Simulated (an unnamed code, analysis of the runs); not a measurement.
# Scatterers in a linear C chain, part 3 of 4

Wanted: T(E), conductance and thermopower of the chain with each of a few defects.

unnamed code; DFT PBEsol, plane waves, PAW; relaxation of a chain's period (the session's first sound run).

So far, channels at the energy nearest the Fermi level, one spin: step 3 (bands of the perfect wire) 2.

### Step 5. The open system, 16 atoms, defect one C replaced by Bi

This step: DFT PBEsol, plane waves, PAW; transmission of a junction in a chain (unnamed code).

The cell is now read as a scatterer between two semi-infinite leads, named by two sites one period apart. The scattering states in its self-consistent potential are matched to the leads' states at each energy. One point across is taken, as for a wire in vacuum.

File input.yaml:

```yaml
crystal:
  lattice:
    - [7.5, 0.0, 0.0]
    - [0.0, 7.5, 0.0]
    - [0.0, 0.0, 21.7940740398]
  atoms:
    - { symbol: C, position: [0.5, 0.5, 0.0] }
    - { symbol: C, position: [0.5, 0.5, 0.058783393] }
    - { symbol: C, position: [0.5, 0.5, 0.117566787] }
    - { symbol: C, position: [0.5, 0.5, 0.17635018] }
    - { symbol: C, position: [0.5, 0.5, 0.2338394963] }
    - { symbol: C, position: [0.5, 0.5, 0.2907903304] }
    - { symbol: C, position: [0.5, 0.5, 0.3487771798] }
    - { symbol: C, position: [0.5, 0.5, 0.4057568072] }
    - { symbol: Bi, position: [0.5, 0.5, 0.5] }
    - { symbol: C, position: [0.5, 0.5, 0.5942431928] }
    - { symbol: C, position: [0.5, 0.5, 0.6512228202] }
    - { symbol: C, position: [0.5, 0.5, 0.7092096696] }
    - { symbol: C, position: [0.5, 0.5, 0.7661605037] }
    - { symbol: C, position: [0.5, 0.5, 0.82364982] }
    - { symbol: C, position: [0.5, 0.5, 0.882433213] }
    - { symbol: C, position: [0.5, 0.5, 0.941216607] }
kpoints:
  mp_grid: { grid: [1, 1, 6] }
scf:
  occupations: { method: fermi_dirac, width: 0.05 }
hamiltonian:
  xc: pbesol
output:
  transmission:
    e_range: [-2, 2]
    de: 0.035
    kmesh: [1, 1]
    reduced_basis: true
    leads: [[15, 0]]
  dos: { projected: true, e_range: [-4, 3] }
  write_potential: true
  write_density: true
  volumetric_format: npy
```

The run is started by

```
$ dft run input.yaml --threads 4 --pin off --max-ram 8192MiB --backend cpu --events-out ev --progress --plain --runs-dir out
```

Numbers of over 12 decimals in the logs are rounded to 6 here.

The program printed:

```text
[...]
Crystal: 16 atoms, lattice volume = 1225.917 Å³
Basis set: ecut = 420 eV, 23985 PW (Γ)
Bands: 54, of which v1, the nominal top of the filled ones, is band 38 counted from 1 (37 counted from 0)
Symmetry: 16 space group operations
[...]
k-points: 4 of 6
[...]
SCF iter   1: F=—  HF=-15919.147520 eV  |F-HF|=—  |Δ(HF+E_count)|=         —  Δρ=5.81e-3  dr2=7.18e-1  ethr=1.77e-3  ⟨swp⟩=12.5  Hψ=1283  notcnv=0  defer=15
[...]
SCF iter  13: F=-15919.121263 eV  HF=-15919.121263 eV  |F-HF|=8.40e-10  |Δ(HF+E_count)|=   3.60e-8  Δρ=9.74e-7  dr2=2.27e-8  ethr=1.33e-10  ⟨swp⟩=26.0  Hψ=1855  notcnv=0
SCF 1 converged in 13 iterations: F = -15919.121263 eV  dr2 = 2.27e-8
[...]
transmission: 28 of 168 steps passed
transmission: 56 of 168 steps passed
[...]
transmission: 168 of 168 steps passed
WARN: The output density's exchange-correlation potential varies sharply where the density is thin. Do not read a vacuum level from v_tot or v_xc, or from such a field of the output density. On a cell that repeats whose density bears no net charge and no dipole along the vacuum's axis use v_es (v_loc + v_h of the components); under efield.dipole_correction with no amplitude use v_es + v_field, which holds any externa [...]
SCF converged after 13 iterations
Free energy (F): -15919.121263 eV
[...]
Internal energy: -15919.011215 eV  (E = F + TS)
E sigma→0 (E₀):  -15919.066239 eV
Entropy (-TS):   -0.110048 eV (-6.878 meV/atom)
Fermi energy:    -3.440469 eV
[...]
--- Band table (eV) ---
  k-point 0: bands = [... 34 lower, -5.0978, -3.4626, -3.4221, -3.4221, -3.3898, -3.3898, -1.3457, -1.3457, ... 12 higher]
  k-point 1: bands = [... 34 lower, -5.0068, -3.7473, -3.7473, -3.4627, -3.0500, -3.0500, -1.5051, -1.5051, ... 12 higher]
  k-point 2: bands = [... 34 lower, -4.8117, -4.0516, -4.0516, -3.4627, -2.7008, -2.7008, -1.8130, -1.8130, ... 12 higher]
  k-point 3: bands = [... 34 lower, -4.6776, -4.2169, -4.2169, -3.4627, -2.4819, -2.4819, -2.0257, -2.0257, ... 12 higher]
--- Transmission ---
  basis      : 497 plane waves across, 28 finite elements along
  points     : 1, standing for a mesh of 1 x 1
[...]
crystal 0  : C1, at the sites [15, 0], period 1.2811 Å, over 8.97 Å; its Hamiltonian steps by up to 7.3 meV
[...]
filled         : 25.6 meV over the level at which it is neutral
    channels       : 2.000000e0 a spin
[...]
junction   : crystal 0 to crystal 0, 0.11 to 20.62 Å
    transmission   : 1.988441e0 a spin
    error estimate : 3.140894e-4 a spin from the reduction of the transverse basis, at the most 3.148671e-4 at 0.065000 eV
    conductance    : 2.7376e14 S/m² at 300 K (2.7376e14 on every other energy)
    error estimate : 0.0 % from the energy spacing and 0.0 % from band edges of the leads and from resonances (wavevectors taken as independent; lower de), 0.0 % from the reduction of the transverse basis, 0.1 % from the steps of its leads' Hamiltonians or their offsets (lay more layers), 0.3 % from the distance to neutral
    resistance     : 2.2942e-5 Ω µm² beyond half of each lead's own
```

Run time: 16 s. Hardware: 4 threads of Arm Neoverse V2, shared host; peak memory 1.9 GiB; 56 s of CPU time.

Numbers from this step:

| Quantity | Value |
| --- | --- |
| energy at zero smearing | -15919.0662 eV |
| transmission at the energy nearest the Fermi level, one spin | 1.988 |
| step of the lead's Hamiltonian | 7.3 meV |
| conductance of the junction | 1.987 G₀ |

The transmission, one spin by energy, zero at the Fermi level:

```
energy (eV)  transmission, one spin
     -2.000                   0.403
     -1.790                   0.494
     -1.615                   0.592
     -1.405                   0.740
     -1.195                   0.924
     -0.985                    1.14
     -0.810                    1.34
     -0.600                    1.57
     -0.390                    1.78
     -0.215                    1.91
     -0.005                    1.99
      0.100                    2.00
      0.205                    1.99
      0.415                    1.93
      0.590                    1.83
      0.800                    1.68
      1.010                    1.51
      1.185                    1.38
      1.395                    1.22
      1.605                    1.08
      1.815                   0.958
```

The open channels of the lead, one spin stays at 2 for energy from -2 to 1.99 eV.

Projected DOS an atom over height of the atomic layer and energy from the Fermi level. Layers: C C C C C C C C Bi C C C C C C C (hydrogen named only where alone); broadened by a Gaussian of 0.15 eV, since few k-points sample the long cell.

Ten even steps from '0' (0.00 states/eV) to '9' (1.79 states/eV), each cell a mean:
```
1010010101010010
0000000010000000
0101010060010101
0101010161010101
0101011161110101
0101011696110101
0101010898010101
0101010262010101
0201010181010102
0000000030000000
1010010101010010
4031130333031130
3021120343021120
0000000010000000
0000000000000000
0420402414204024
0320301323103023
0000000000000000
2002102202201200
5105305414503501
1001001101100100
0000000000000000
```
Columns: height of the atomic layer (Å) from 0 to 20.5 (not evenly spaced); rows upwards: energy from the Fermi level (eV) from -3.98 to 1.47.

By hand: the program gives 2.7376 × 10^14 S/m² over the cell's cross-section of 56.25 Å² = 5.625 × 10^-19 m², so one cell conducts 1.540 × 10^-4 S. Divided by G0 = 2e²/h = 7.748 × 10^-5 S this is 1.99 G0, a resistance of 6.49 kΩ.

The conductance is 1.99 G₀, with 2 channels a spin open in the lead. The lead's Hamiltonian steps by 7.3 meV, which the program lets pass, though it counts in the error estimate.

### Step 6. Landauer integrals, 16 atoms

This step: Landauer integrals over the computed T(E), interpolated linearly between its energies (analysis of the runs above).

Conductance and thermopower are moments of T(E) over the thermal window; sliding the window along E stands for a gate that leaves T(E) rigid.

Numbers from this step:

```yaml
conductance_at_300_k_interpolated_from_t_e: 1.987 G₀
thermopower_at_300_k: -0.7221 μV/K
lorenz_number_over_l0: 0.9962
```

T(E) held rigid; rough near sharp steps of T(E). Table of conductance at 300 K by shift of the leads' level:

```
shift of the leads' level (eV)  conductance at 300 K (G₀)
                          -1.6                      0.602
                          -1.4                      0.745
                          -1.2                      0.920
                          -1.0                       1.13
                          -0.8                       1.35
                          -0.6                       1.57
                          -0.4                       1.77
                          -0.2                       1.91
                           0.0                       1.99
                           0.2                       1.99
                           0.4                       1.93
                           0.6                       1.82
                           0.8                       1.68
                           1.0                       1.52
                           1.2                       1.36
                           1.4                       1.22
                           1.6                       1.08
```

T(E) held rigid; rough near sharp steps of T(E). Table of thermopower at 300 K by shift of the leads' level:

```
shift of the leads' level (eV)  thermopower at 300 K (μV/K)
                         -1.65                        -7.64
                         -1.55                        -7.76
                         -1.45                        -7.81
                         -1.40                        -7.81
                         -1.30                        -7.75
                         -1.20                        -7.61
                         -1.10                        -7.38
                         -1.05                        -7.23
                         -0.95                        -6.87
                         -0.85                        -6.42
                         -0.75                        -5.89
                         -0.65                        -5.29
                         -0.60                        -4.97
                         -0.50                        -4.29
                         -0.40                        -3.58
                         -0.30                        -2.86
                         -0.20                        -2.13
                         -0.15                        -1.77
                         -0.05                        -1.06
                          0.05                       -0.388
                          0.15                        0.252
                          0.20                        0.556
                          0.30                         1.13
                          0.40                         1.67
                          0.50                         2.15
                          0.60                         2.58
                          0.65                         2.78
                          0.75                         3.14
                          0.85                         3.45
                          0.95                         3.71
                          1.05                         3.92
                          1.10                         4.01
                          1.20                         4.14
                          1.30                         4.23
                          1.40                         4.27
                          1.45                         4.27
                          1.55                         4.25
                          1.65                         4.20
```

The two levels move by half the bias each and T(E) is held rigid. The current from the zero-bias T(E) by bias:

```
bias (V)  current from the zero-bias T(E) (μA)
   0.000                                     0
   0.100                                  15.4
   0.200                                  30.7
   0.300                                  46.0
   0.400                                  61.2
   0.500                                  76.3
   0.600                                  91.1
   0.700                                   106
   0.800                                   120
   0.900                                   134
   1.000                                   148
   1.100                                   162
   1.200                                   175
   1.300                                   188
   1.400                                   201
   1.500                                   213
   1.600                                   225
   1.700                                   237
   1.800                                   248
   1.900                                   259
   2.000                                   269
```

By hand, Mott's formula: S = −(π²k²T/3e) d ln T/dE, and π²k²T/3e = 7.33 μV/K × eV at 300 K. The computed T is 1.97 at -0.075 eV and 2.00 at +0.065 eV, so d ln T/dE ≈ 0.103 per eV and S ≈ -0.756 μV/K, against -0.722 from the integrals.

The thermopower is -0.722 μV/K. The Lorenz ratio is 1.00, where the Wiedemann-Franz law gives 1. Moving the level by up to 0.1 eV either way gives -1.4 to -0.063 μV/K.

### Step 7. Relaxation of the scattering region, 18 atoms, defect HH set into the chain

This step: DFT PBEsol, plane waves, PAW; relaxation of a junction in a chain, ends held (unnamed code).

System of this step: linear C chain, HH set into the chain. The cell holds 18 atoms: 16 C and 2 H. Its edges and angles: a = 7.500 Å, b = 7.500 Å, c = 21.967 Å, α = 90.0°, β = 90.0°, γ = 90.0°. Regions: held atoms, 7 atoms (7 C); free atoms, 11 atoms (9 C and 2 H). Vacuum lies along a and b. The structure's axis is c.

11 atoms at the defect are free to relax, while 7 stay where the perfect chain has them, so that the ends still repeat as a lead.

File input.yaml:

```yaml
crystal:
  lattice:
    - [7.5, 0.0, 0.0]
    - [0.0, 7.5, 0.0]
    - [0.0, 0.0, 21.9674740398]
  atoms:
    - { symbol: C, position: [0.5, 0.5, 0.0] }
    - { symbol: C, position: [0.5, 0.5, 0.058319387] }
    - { symbol: C, position: [0.5, 0.5, 0.116638775] }
    - { symbol: C, position: [0.5, 0.5, 0.174958162] }
    - { symbol: C, position: [0.5, 0.5, 0.233277549] }
    - { symbol: C, position: [0.5, 0.5, 0.291596937] }
    - { symbol: C, position: [0.5, 0.5, 0.349916324] }
    - { symbol: C, position: [0.5, 0.5, 0.408235711] }
    - { symbol: C, position: [0.5, 0.5, 0.466555099] }
    - { symbol: C, position: [0.5, 0.5, 0.591764289] }
    - { symbol: C, position: [0.5, 0.5, 0.650083676] }
    - { symbol: C, position: [0.5, 0.5, 0.708403063] }
    - { symbol: C, position: [0.5, 0.5, 0.766722451] }
    - { symbol: C, position: [0.5, 0.5, 0.825041838] }
    - { symbol: C, position: [0.5, 0.5, 0.883361225] }
    - { symbol: C, position: [0.5, 0.5, 0.941680613] }
    - { symbol: H, position: [0.5, 0.5, 0.512828057] }
    - { symbol: H, position: [0.5, 0.5, 0.551521627] }
kpoints:
  mp_grid: { grid: [1, 1, 3] }
scf:
  occupations: { method: fermi_dirac, width: 0.05 }
hamiltonian:
  xc: pbesol
relax:
  constraints: [{ sites: [0, 1, 2, 3, 13, 14, 15] }]
  f_tol: 0.03
  max_steps: 40
```

The program printed:

```text
[...]
Crystal: 18 atoms, lattice volume = 1235.670 Å³
Basis set: ecut = 420 eV, 24193 PW (Γ), exchange–correlation on 108×108×300 points (8 copies of the dense FFT grid, shifted against one another)
Bands: 51, of which v1, the nominal top of the filled ones, is band 33 counted from 1 (32 counted from 0)
Symmetry: 8 space group operations
[...]
k-points: 2 of 3 (time reversal used)
[...]
SCF iter   1: F=—  HF=-3956.145287 eV  |F-HF|=—  |Δ(HF+E_count)|=         —  Δρ=4.69e-3  dr2=4.34e-1  ethr=1.77e-3  ⟨swp⟩=12.0  Hψ=662  notcnv=0  defer=9
[...]
SCF iter   9: F=-3956.109586 eV  HF=-3956.109588 eV  |F-HF|=2.04e-6  |Δ(HF+E_count)|=   3.19e-5  Δρ=2.56e-5  dr2=8.61e-6  ethr=3.41e-8  ⟨swp⟩=4.0  Hψ=307  notcnv=0
SCF 1 converged in 9 iterations: F = -3956.109586 eV  dr2 = 8.61e-6
[...]
relax step   1: F+E_penalty+E_count = -3956.10958632 eV  Δ(F+E_penalty+E_count) = +0.000e0 eV  max|allowed force component| = 1.756e1 eV/Å  Δτ_max = 0.0000 Å  (9 SCF iters, dr2 threshold 2.25e-5 eV, accepted)
[...]
SCF iter   9: F=-3958.130209 eV  HF=-3958.130213 eV  |F-HF|=4.54e-6  |Δ(HF+E_count)|=   1.00e-5  Δρ=4.21e-5  dr2=1.88e-5  ethr=1.52e-7  ⟨swp⟩=3.0  Hψ=313  notcnv=0
SCF 2 converged in 9 iterations: F = -3958.130209 eV  dr2 = 1.88e-5
[...]
relax step   2: F+E_penalty+E_count = -3958.13020851 eV  Δ(F+E_penalty+E_count) = -2.021e0 eV  max|allowed force component| = 1.782e0 eV/Å  Δτ_max = 0.1718 Å  (9 SCF iters, dr2 threshold 1.00e-4 eV, accepted)
SCF iter   1: F=—  HF=-3958.229063 eV  |F-HF|=—  |Δ(HF+E_count)|=         —  Δρ=3.01e-3  dr2=8.08e-2  ethr=1.56e-3  ⟨swp⟩=3.0  Hψ=203  notcnv=0  defer=21
[...]
SCF iter   7: F=-3958.200667 eV  HF=-3958.200680 eV  |F-HF|=1.29e-5  |Δ(HF+E_count)|=   9.24e-5  Δρ=5.37e-5  dr2=2.93e-5  ethr=1.52e-7  ⟨swp⟩=3.0  Hψ=323  notcnv=0
SCF 3 converged in 7 iterations: F = -3958.200667 eV  dr2 = 2.93e-5
[...]
relax step   3: F+E_penalty+E_count = -3958.20066712 eV  Δ(F+E_penalty+E_count) = -7.046e-2 eV  max|allowed force component| = 4.293e-1 eV/Å  Δτ_max = 0.0497 Å  (7 SCF iters, dr2 threshold 1.00e-4 eV, accepted)
[...]
relax step   4: F+E_penalty+E_count = -3958.20231270 eV  Δ(F+E_penalty+E_count) = -1.646e-3 eV  max|allowed force component| = 5.791e-2 eV/Å  Δτ_max = 0.0072 Å  (7 SCF iters, dr2 threshold 1.15e-5 eV, accepted)
SCF iter   1: F=—  HF=-3958.202760 eV  |F-HF|=—  |Δ(HF+E_count)|=         —  Δρ=4.75e-5  dr2=2.82e-5  ethr=2.57e-7  ⟨swp⟩=2.0  Hψ=155  notcnv=0  defer=21
[...]
SCF iter   6: F=-3958.202346 eV  HF=-3958.202346 eV  |F-HF|=2.82e-8  |Δ(HF+E_count)|=   1.31e-7  Δρ=2.37e-6  dr2=5.06e-8  ethr=1.52e-10  ⟨swp⟩=3.5  Hψ=324  notcnv=0
SCF 5 converged in 6 iterations: F = -3958.202346 eV  dr2 = 5.06e-8
relax step   5: F+E_penalty+E_count = -3958.20234617 eV  Δ(F+E_penalty+E_count) = -3.346e-5 eV  max|allowed force component| = 7.311e-3 eV/Å  Δτ_max = 0.0008 Å  (6 SCF iters, accepted)
SCF converged after 6 iterations
Free energy (F): -3958.202346 eV
[...]
Internal energy: -3958.202338 eV  (E = F + TS)
E sigma→0 (E₀):  -3958.202342 eV
Entropy (-TS):   -0.000008 eV (-0.000 meV/atom)
Fermi energy:    -3.743832 eV
[...]
--- Forces (eV/Å), atoms counted from 1 ---
  atom   1  C     -0.00000000     0.00000000    -2.85645843
  atom   2  C     -0.00000000     0.00000000     3.00404115
  atom   3  C     -0.00000000     0.00000000    -3.48271893
  atom   4  C      0.00000000     0.00000000    -1.01559501
  atom   5  C      0.00000000     0.00000000     0.00074875
  atom   6  C     -0.00000000     0.00000000    -0.00240786
  atom   7  C      0.00000000     0.00000000     0.00104415
  atom   8  C      0.00000000     0.00000000    -0.00097234
  atom   9  C      0.00000000     0.00000000     0.00604929
  atom  10  C     -0.00000000     0.00000000    -0.00663472
  atom  11  C     -0.00000000     0.00000000     0.00332344
  atom  12  C     -0.00000000     0.00000000    -0.00255162
  atom  13  C     -0.00000000     0.00000000     0.00207491
  atom  14  C     -0.00000000     0.00000000     4.62279279
  atom  15  C     -0.00000000     0.00000000    -3.18990931
  atom  16  C     -0.00000000     0.00000000     2.91727323
  atom  17  H      0.00000000     0.00000000    -0.00708718
  atom  18  H     -0.00000000     0.00000000     0.00731056
  max |Σ_I F_I| component: 3.23e-4 eV/Å
--- Relaxed structure (5 steps of the walk, 5 accepted, 0 SCFs on fresh bases) ---
  F+E_penalty+E_count = -3958.20234617 eV   max|allowed force component| = 7.311e-3 eV/Å
  atoms:
    - { symbol: C, position: [0.5, 0.5, 0.0] }
    - { symbol: C, position: [0.5, 0.5, 0.058319387] }
    - { symbol: C, position: [0.5, 0.5, 0.116639] }
    - { symbol: C, position: [0.5, 0.5, 0.174958162] }
    - { symbol: C, position: [0.5, 0.5, 0.230604] }
    - { symbol: C, position: [0.5, 0.5, 0.288740] }
    - { symbol: C, position: [0.5, 0.5, 0.344026] }
    - { symbol: C, position: [0.5, 0.5, 0.402846] }
    - { symbol: C, position: [0.5, 0.5, 0.457369] }
    - { symbol: C, position: [0.5, 0.5, 0.598440] }
    - { symbol: C, position: [0.5, 0.5, 0.653002] }
    - { symbol: C, position: [0.5, 0.5, 0.711747] }
    - { symbol: C, position: [0.5, 0.5, 0.767156] }
    - { symbol: C, position: [0.5, 0.5, 0.825041838] }
    - { symbol: C, position: [0.5, 0.5, 0.883361] }
    - { symbol: C, position: [0.5, 0.5, 0.941681] }
    - { symbol: H, position: [0.5, 0.5, 0.503786] }
    - { symbol: H, position: [0.5, 0.5, 0.552023] }
```

It took 11 s on 4 threads; peak memory 1.1 GiB.

Relaxation path:

```
step  energy less that of the first step (eV)  largest force component (eV/Å)
   1                                   0.0000                         17.5593
   2                                  -2.0206                          1.7817
   3                                  -2.0911                          0.4293
   4                                  -2.0927                          0.0579
   5                                  -2.0928                          0.0073
```

Forces are held to the 8 operations that the run works with; a distortion that breaks them can't arise in this run.

The atoms that moved most (Å):

```
atom     dx     dy      dz  length
  C9  0.000  0.000  -0.202   0.202
 H17  0.000  0.000  -0.199   0.199
 C10  0.000  0.000   0.147   0.147
  C7  0.000  0.000  -0.129   0.129
  C8  0.000  0.000  -0.118   0.118
 C12  0.000  0.000   0.073   0.073
 C11  0.000  0.000   0.064   0.064
  C6  0.000  0.000  -0.063   0.063
```

The largest force component on a free atom ends at 0.007 eV/Å, under the limit of 0.03. The first H ends nearest to C at 1.02 Å.

(Part 3 of 4 ends here.)

[Logs are printed without paths, hosts, clocks, repeated set-up lines and the standing remarks that a program may print on its own settings, such as how far it seeks lower states.]

[Hosts, paths, dates, database ids (printed as entryN), source tags and the programs' standing remarks are cut or masked in the printed files.]
